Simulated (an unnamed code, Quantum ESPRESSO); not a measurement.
# InAu in the L10 ordering: electron–phonon coupling with Quantum ESPRESSO, part 3 of 6

Each step names its level of theory.

So far, highest frequency, solved or plainly interpolated (cm⁻¹): step 4 (phonons and couplings with ph.x: Methfessel–Paxton smearing …) 120. The relaxed cell has a = 3.457, c = 3.616 Å (conventional setting).

The structure was built from a prototype and need not be the compound's stable phase.

**5. Ground state with pw.x**

Level of this step: DFT PBE, scalar-relativistic, plane waves, GBRV ultrasoft pseudopotentials (Quantum ESPRESSO).

ph.x needs a tightly converged ground state on the same k mesh; the cell is that of the step before.

pw.in

```
&CONTROL
  calculation = 'scf'
  prefix      = 'x'
  outdir      = './tmp'
  pseudo_dir  = './pseudo'
  tprnfor     = .true.
  tstress     = .true.
/
&SYSTEM
  ibrav       = 6
  celldm(1)   = 6.53323696
  celldm(3)   = 1.04601194
  nat         = 2
  ntyp        = 2
  ecutwfc     = 35.0
  ecutrho     = 280.0
  occupations = 'smearing'
  smearing    = 'mp'
  degauss     = 0.01469973
  nbnd        = 22
/
&ELECTRONS
  conv_thr    = 1.0d-11
  mixing_beta = 0.5
/
ATOMIC_SPECIES
 Au    196.9666  Au.upf
 In    114.8180  In.upf
ATOMIC_POSITIONS crystal
 Au     0.000000000   0.000000000   0.000000000
 In     0.500000000   0.500000000   0.500000000
K_POINTS automatic
 6 6 6 0 0 0
```

Started as:

```
OMP_NUM_THREADS=1 mpirun -n 4 pw.x -nk 4 -in pw.in > pw.x.log
```

The program printed:

```text
[banner, memory and clock lines left out]
Program PWSCF v.7.5

     G-vector sticks info

     bravais-lattice index     =            6
     lattice parameter (alat)  =       6.5332  a.u.
     unit-cell volume          =     291.6902 (a.u.)^3
     number of atoms/cell      =            2
     number of atomic types    =            2
     number of electrons       =        24.00
     number of Kohn-Sham states=           22
     kinetic-energy cutoff     =      35.0000  Ry
     charge density cutoff     =     280.0000  Ry
     scf convergence threshold =      1.0E-11
     mixing beta               =       0.5000
     number of iterations used =            8  plain     mixing
     Exchange-correlation=  SLA  PW   PBX  PBC
                           (   1   4   3   4   0   0   0)

     celldm(1)=   6.533237  celldm(2)=   0.000000  celldm(3)=   1.046012
     celldm(4)=   0.000000  celldm(5)=   0.000000  celldm(6)=   0.000000

     crystal axes: (cart. coord. in units of alat)
               a(1) = (   1.000000   0.000000   0.000000 )
               a(2) = (   0.000000   1.000000   0.000000 )
               a(3) = (   0.000000   0.000000   1.046012 )

     reciprocal axes: (cart. coord. in units 2 pi/alat)
               b(1) = (  1.000000  0.000000  0.000000 )
               b(2) = (  0.000000  1.000000  0.000000 )
               b(3) = (  0.000000  0.000000  0.956012 )

     PseudoPot. # 1 for Au read from file:
     ./pseudo/Au.upf
     Pseudo is Ultrasoft + core correction, Zval = 11.0
     Using radial grid of  985 points,  7 beta functions with:
                l(1) =   0
                l(2) =   0
                l(3) =   1
                l(4) =   1
                l(5) =   2
                l(6) =   2
                l(7) =   3
     Q(r) pseudized with  6 coefficients,  rinner =    1.900   1.900   1.900
                                                       1.900   1.900   1.900
                                                       1.900

     PseudoPot. # 2 for In read from file:
     ./pseudo/In.upf
     Pseudo is Ultrasoft + core correction, Zval = 13.0
     Using radial grid of  889 points,  6 beta functions with:
                l(1) =   0
                l(2) =   0
                l(3) =   1
                l(4) =   1
                l(5) =   2
                l(6) =   2
     Q(r) pseudized with  6 coefficients,  rinner =    1.400   1.400   1.400
                                                       1.400   1.400

     atomic species   valence    mass     pseudopotential
     Au               11.00   196.96660     Au( 1.00)
     In               13.00   114.81800     In( 1.00)

     16 Sym. Ops., with inversion, found

   Cartesian axes

     site n.     atom                  positions (alat units)
         1        Au     tau(   1) = (   0.0000000   0.0000000   0.0000000  )
         2        In     tau(   2) = (   0.5000000   0.5000000   0.5230060  )

     number of k points=    40  Methfessel-Paxton smearing, width (Ry)=  0.0147
                       cart. coord. in units 2pi/alat
        k(    1) = (   0.0000000   0.0000000   0.0000000), wk =   0.0092593
        k(    2) = (   0.0000000   0.0000000   0.1593353), wk =   0.0185185
        k(    3) = (   0.0000000   0.0000000   0.3186707), wk =   0.0185185
        k(    4) = (   0.0000000   0.0000000  -0.4780060), wk =   0.0092593
        k(    5) = (   0.0000000   0.1666667   0.0000000), wk =   0.0370370
        k(    6) = (   0.0000000   0.1666667   0.1593353), wk =   0.0740741
        k(    7) = (   0.0000000   0.1666667   0.3186707), wk =   0.0740741
        k(    8) = (   0.0000000   0.1666667  -0.4780060), wk =   0.0370370
        k(    9) = (   0.0000000   0.3333333   0.0000000), wk =   0.0370370
        k(   10) = (   0.0000000   0.3333333   0.1593353), wk =   0.0740741
        k(   11) = (   0.0000000   0.3333333   0.3186707), wk =   0.0740741
        k(   12) = (   0.0000000   0.3333333  -0.4780060), wk =   0.0370370
        k(   13) = (   0.0000000  -0.5000000   0.0000000), wk =   0.0185185
        k(   14) = (   0.0000000  -0.5000000   0.1593353), wk =   0.0370370
        k(   15) = (   0.0000000  -0.5000000   0.3186707), wk =   0.0370370
        k(   16) = (   0.0000000  -0.5000000  -0.4780060), wk =   0.0185185
[...]
k(   33) = (   0.3333333  -0.5000000   0.0000000), wk =   0.0370370
        k(   34) = (   0.3333333  -0.5000000   0.1593353), wk =   0.0740741
        k(   35) = (   0.3333333  -0.5000000   0.3186707), wk =   0.0740741
        k(   36) = (   0.3333333  -0.5000000  -0.4780060), wk =   0.0370370
        k(   37) = (  -0.5000000  -0.5000000   0.0000000), wk =   0.0092593
        k(   38) = (  -0.5000000  -0.5000000   0.1593353), wk =   0.0185185
        k(   39) = (  -0.5000000  -0.5000000   0.3186707), wk =   0.0185185
        k(   40) = (  -0.5000000  -0.5000000  -0.4780060), wk =   0.0092593

     Dense  grid:    23081 G-vectors     FFT dimensions: (  36,  36,  40)

     Smooth grid:     8161 G-vectors     FFT dimensions: (  25,  25,  25)

     Initial potential from superposition of free atoms

     starting charge      22.4999, renormalised to      24.0000
     Starting wfcs are   18 randomized atomic wfcs +    4 random wfcs

     Self-consistent Calculation

     iteration #  1     ecut=    35.00 Ry     beta= 0.50
     Davidson diagonalization with overlap
     ethr =  1.00E-02,  avg # of iterations =  6.1

     total energy              =    -247.78427934 Ry
     estimated scf accuracy    <       2.12948733 Ry

     iteration #  2     ecut=    35.00 Ry     beta= 0.50
     Davidson diagonalization with overlap
     ethr =  8.87E-03,  avg # of iterations =  2.0

     total energy              =    -248.39094441 Ry
     estimated scf accuracy    <       0.40941965 Ry

     iteration #  3     ecut=    35.00 Ry     beta= 0.50
     Davidson diagonalization with overlap
     ethr =  1.71E-03,  avg # of iterations =  2.0

     total energy              =    -248.47560156 Ry
     estimated scf accuracy    <       0.00831413 Ry

     iteration #  4     ecut=    35.00 Ry     beta= 0.50
     Davidson diagonalization with overlap
     ethr =  3.46E-05,  avg # of iterations =  8.7

     total energy              =    -248.47701423 Ry
     estimated scf accuracy    <       0.00092148 Ry

     iteration #  5     ecut=    35.00 Ry     beta= 0.50
     Davidson diagonalization with overlap
     ethr =  3.84E-06,  avg # of iterations =  4.9

     total energy              =    -248.47709323 Ry
     estimated scf accuracy    <       0.00010344 Ry

[...]
iteration # 11     ecut=    35.00 Ry     beta= 0.50
     Davidson diagonalization with overlap
     ethr =  5.37E-12,  avg # of iterations =  2.3

     total energy              =    -248.47710471 Ry
     estimated scf accuracy    <          3.3E-11 Ry

     iteration # 12     ecut=    35.00 Ry     beta= 0.50
     Davidson diagonalization with overlap
     ethr =  1.36E-13,  avg # of iterations =  4.2

     End of self-consistent calculation

          k = 0.0000 0.0000 0.0000 (  1013 PWs)   bands (ev):

    -2.3793  -2.3378  -2.1331  -2.1331  -2.1189   2.6893   7.4879   7.5420
     8.6195   8.6195   8.6989  14.7806  15.8339  15.8339  16.7826  21.3771
    21.7576  26.5146  27.0865  27.0865  28.3583  29.1456

          k = 0.0000 0.0000 0.1593 (  1013 PWs)   bands (ev):

    -2.3731  -2.2974  -2.1435  -2.1435  -2.1153   3.0577   7.4927   7.5818
     8.4584   8.4584   8.6900  12.3418  16.4596  16.4596  18.6255  21.6151
    22.6361  25.9901  26.0173  26.0999  26.0999  27.7912

          k = 0.0000 0.0000 0.3187 (  1025 PWs)   bands (ev):

    -2.3608  -2.2167  -2.1640  -2.1640  -2.1080   4.1381   7.2992   7.5025
     8.1726   8.1726   8.6720   9.9186  18.1149  18.1149  19.7296  21.3157
    22.9674  23.3489  23.3489  25.3432  26.5095  27.7975

          k = 0.0000 0.0000-0.4780 (  1036 PWs)   bands (ev):

    -2.3546  -2.1764  -2.1742  -2.1742  -2.1043   5.7895   5.7983   7.5075
     8.0438   8.0438   8.6631   9.2553  20.0751  20.0751  20.8921  20.9347
    20.9674  20.9674  21.1615  25.1230  27.7643  31.2715

          k = 0.0000 0.1667 0.0000 (  1012 PWs)   bands (ev):

    -2.3497  -2.3023  -2.1516  -2.1369  -2.1279   3.0902   7.5313   7.6213
     8.3946   8.5111   8.6110  13.0979  15.4894  16.5042  18.1241  21.4069
    23.7371  25.7610  25.8498  26.6697  26.8103  27.7099

          k = 0.0000 0.1667 0.1593 (  1013 PWs)   bands (ev):

    -2.3388  -2.2675  -2.1680  -2.1442  -2.1315   3.4525   7.5401   7.6953
     8.2089   8.4249   8.5848  12.8015  13.9238  17.0475  19.9589  22.3054
    22.9372  23.8117  25.7741  26.1642  27.3568  27.6035

          k = 0.0000 0.1667 0.3187 (  1014 PWs)   bands (ev):

    -2.3253  -2.2002  -2.1894  -2.1662  -2.1311   4.4932   7.2746   7.6799
     8.1560   8.2251   8.5788  10.3474  15.0866  18.5079  19.3237  21.1820
    23.3901  23.4844  24.7253  26.5397  27.7207  27.7732

          k = 0.0000 0.1667-0.4780 (  1022 PWs)   bands (ev):

    -2.3196  -2.2157  -2.1776  -2.1496  -2.1305   5.8046   6.2489   7.6737
     8.1295   8.3041   8.5792   9.2945  16.7369  17.2403  20.1023  21.2943
    21.4555  22.9329  24.7194  26.9804  27.7487  29.5075

          k = 0.0000 0.3333 0.0000 (  1032 PWs)   bands (ev):

[...]
22.7959  22.8220  23.8125  25.1973  27.7359  28.2936

          k = 0.0000 0.3333 0.1593 (  1024 PWs)   bands (ev):

[...]
22.8039  23.8059  24.2896  26.9388  27.6900  27.8057

          k = 0.0000 0.3333 0.3187 (  1017 PWs)   bands (ev):

[...]
23.3132  23.3180  26.3289  27.4312  27.5696  27.8503

          k = 0.0000 0.3333-0.4780 (  1006 PWs)   bands (ev):

[...]
22.6621  22.7209  26.6379  27.8044  27.8883  28.8802

          k = 0.0000-0.5000 0.0000 (  1016 PWs)   bands (ev):

[...]
20.3785  21.2363  21.3660  24.7966  27.7692  31.3376

          k = 0.0000-0.5000 0.1593 (  1028 PWs)   bands (ev):

[...]
21.6609  22.6441  23.7027  25.9106  27.7443  29.4300

          k = 0.0000-0.5000 0.3187 (  1016 PWs)   bands (ev):

[...]
22.6080  22.7345  26.3023  27.7501  28.1085  28.5185

          k = 0.0000-0.5000-0.4780 (  1008 PWs)   bands (ev):

[...]
22.4439  23.5338  25.8045  27.3393  27.6772  27.8186

          k = 0.1667 0.1667 0.0000 (  1017 PWs)   bands (ev):

[...]
k = 0.1667 0.1667 0.1593 (  1017 PWs)   bands (ev):

[...]
k = 0.1667 0.1667 0.3187 (  1013 PWs)   bands (ev):

[...]
k = 0.1667 0.1667-0.4780 (  1016 PWs)   bands (ev):

[...]
k = 0.1667 0.3333 0.0000 (  1029 PWs)   bands (ev):

[...]
k = 0.1667 0.3333 0.1593 (  1024 PWs)   bands (ev):

[...]
k = 0.1667 0.3333 0.3187 (  1019 PWs)   bands (ev):

[...]
k = 0.1667 0.3333-0.4780 (  1010 PWs)   bands (ev):

[...]
k = 0.1667-0.5000 0.0000 (  1018 PWs)   bands (ev):

[...]
k = 0.1667-0.5000 0.1593 (  1020 PWs)   bands (ev):

[...]
k = 0.1667-0.5000 0.3187 (  1018 PWs)   bands (ev):

[...]
k = 0.1667-0.5000-0.4780 (  1008 PWs)   bands (ev):

[...]
k = 0.3333 0.3333 0.0000 (  1027 PWs)   bands (ev):

[...]
k = 0.3333 0.3333 0.1593 (  1021 PWs)   bands (ev):

[...]
k = 0.3333 0.3333 0.3187 (  1023 PWs)   bands (ev):

[...]
k = 0.3333 0.3333-0.4780 (  1020 PWs)   bands (ev):

[...]
k = 0.3333-0.5000 0.0000 (  1022 PWs)   bands (ev):

[...]
k = 0.3333-0.5000 0.1593 (  1026 PWs)   bands (ev):

[...]
k = 0.3333-0.5000 0.3187 (  1022 PWs)   bands (ev):

[...]
k = 0.3333-0.5000-0.4780 (  1020 PWs)   bands (ev):

[...]
17.9237  18.1496  27.7660  32.0503  32.0750  32.6595

          k =-0.5000-0.5000 0.0000 (  1048 PWs)   bands (ev):

    -2.3506  -2.2235  -2.2235  -2.2091  -1.9991   6.0555   7.7820   8.2584
     8.2584   9.1790  10.1748  10.1748  11.8317  12.2062  19.4378  21.6418
    21.6418  22.6488  25.2655  26.8350  26.8350  27.7975

          k =-0.5000-0.5000 0.1593 (  1044 PWs)   bands (ev):

    -2.3376  -2.2367  -2.2367  -2.1623  -1.9983   6.2294   7.7571   7.7571
     8.0683   9.1842  11.0915  11.0915  11.9538  12.0086  18.0894  20.2140
    20.2140  20.2747  27.3085  27.9196  28.3476  28.3476

          k =-0.5000-0.5000 0.3187 (  1020 PWs)   bands (ev):

    -2.3120  -2.2629  -2.2629  -2.0678  -1.9968   6.6574   7.1783   7.1783
     8.7070   9.1944  11.4689  12.4782  12.9067  12.9067  16.4694  16.9929
    17.6998  17.6998  27.7638  31.3239  31.3239  31.4664

          k =-0.5000-0.5000-0.4780 (  1016 PWs)   bands (ev):

    -2.2993  -2.2759  -2.2759  -2.0201  -1.9961   6.9354   6.9673   6.9673
     9.0558   9.1995  11.0941  13.3589  14.9062  14.9062  14.9999  15.4300
    15.4300  15.9047  27.7703  32.7477  32.7593  32.7594

     the Fermi energy is    12.2667 ev

!    total energy              =    -248.47710471 Ry
     estimated scf accuracy    <          7.9E-13 Ry
     smearing contrib. (-TS)   =      -0.00052420 Ry
     internal energy E=F+TS    =    -248.47658051 Ry

     The total energy is F=E-TS. E is the sum of the following terms:
     one-electron contribution =     -28.46814474 Ry
     hartree contribution      =      38.64185787 Ry
     xc contribution           =    -100.00405979 Ry
     ewald contribution        =    -158.64623387 Ry

     convergence has been achieved in  12 iterations

     Forces acting on atoms (cartesian axes, Ry/au):

     atom    1 type  1   force =     0.00000000    0.00000000    0.00000000
     atom    2 type  2   force =     0.00000000    0.00000000    0.00000000

     Total force =     0.000000     Total SCF correction =     0.000000

     Computing stress (Cartesian axis) and pressure

          total   stress  (Ry/bohr**3)                   (kbar)     P=        1.30
   0.00000767   0.00000000   0.00000000            1.13        0.00        0.00
   0.00000000   0.00000767   0.00000000            0.00        1.13        0.00
   0.00000000   0.00000000   0.00001117            0.00        0.00        1.64

     XML data file, charge density, pseudopotentials, collected wavefunctions
```

This step gave:

```yaml
pressure: 0.1300 GPa
```

With these potentials, mesh and smearing the cell is at 0.13 GPa.

(Part 3 of 6 ends here.)

[Logs are printed without paths, hosts, clocks, repeated set-up lines and the standing remarks that a program may print on its own settings, such as how far it seeks lower states.]

[Hosts, paths, dates, database ids (printed as entryN), source tags and the programs' standing remarks are cut or masked in the printed files.]
